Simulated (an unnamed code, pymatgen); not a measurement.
**What cell gives these lines?**

Radiation: neutrons of λ = 1 Å. One phase. Its formula is AlCo2. Its calculated density is 5.87 g/cm³.

The pattern is calculated, not measured: kinematic powder neutron diffraction, constant wavelength, bound coherent scattering lengths of natural elements, Lorentz factor 1/(sin² θ cos θ), nuclear scattering alone (pymatgen; isotropic B of 1.25 Å² (Co) and 1.59 Å² (Al)). Listed are lines of intensity 1 or more between 1° and 80°.

| 2θ (°) | I |
| --- | --- |
| 18.214 | 32.4 |
| 21.062 | 3.8 |
| 29.958 | 100.0 |
| 35.285 | 22.2 |
| 36.910 | 1.6 |
| 42.880 | 21.6 |
| 46.947 | 10.8 |
| 48.243 | 2.8 |
| 53.190 | 49.7 |
| 56.697 | 8.5 |
| 62.254 | 16.2 |
| 65.452 | 8.3 |
| 66.500 | 1.8 |
| 70.613 | 22.6 |
| 73.630 | 2.9 |
| 74.625 | 1.1 |
| 78.560 | 5.5 |

Find the lattice, the cell and the symmetry.

Take 1/d² = (2 sin θ/λ)² for each line. The values are whole multiples N of one number, 0.033403 Å⁻², so the metric is cubic with N = h² + k² + l².

```
2θ (°)  1/d² (Å⁻²)   N       hkl  a = d√N (Å)
18.214     0.10021   3       111       5.4715
21.062     0.13362   4       200       5.4714
29.958     0.26722   8       220       5.4716
35.285     0.36742  11       311       5.4716
36.910     0.40084  12       222       5.4715
42.880     0.53444  16       400       5.4716
46.947     0.63465  19       331       5.4715
48.243     0.66805  20       420       5.4715
53.190     0.80167  24       422       5.4715
56.697     0.90187  27  511, 333       5.4716
62.254     1.06889  32       440       5.4715
65.452     1.16909  35       531       5.4715
66.500     1.20250  36  442, 600       5.4715
70.613     1.33611  40       620       5.4715
73.630     1.43632  43       533       5.4715
74.625     1.46973  44       622       5.4715
78.560     1.60332  48       444       5.4716
```

Cell: a = 5.4715 Å; volume 163.8 Å³.

All indices obey h, k, l all odd or all even, so the lattice is face-centred (F). The space group sets no further condition on zones or rows. Absences alone leave F23, Fm-3, F432, F-43m and Fm-3m; intensities must choose among them.

Z = ρV/(1.6605 M) = 5.87 × 163.8/(1.6605 × 144.85) = 4.00, so Z = 4.

Structure used (AlCo2, Fm-3m (no. 225)):

```csv
site,atom,x,y,z
8c,Co,1/4,1/4,3/4
4a,Al,0,0,0
```

A made-up structure: cell and coordinates come from a PBE relaxation of a made-up starting structure.

Wall times of the underlying runs (AlCo2), all on 4 threads of Arm Neoverse V2, shared host:

| program | run | level | atoms | k-mesh | cutoff | wall time |
| --- | --- | --- | --- | --- | --- | --- |
| pymatgen | neutron powder pattern | – | – | – | – | 1.4 s |
| unnamed code | cell relaxation | PBE, spin-polarised | 3 | 8×8×8 | 420 eV | 7.1 s |

[Logs are printed without paths, hosts, clocks, repeated set-up lines and the standing remarks that a program may print on its own settings, such as how far it seeks lower states.]

[A formula made up here can match a known compound.]
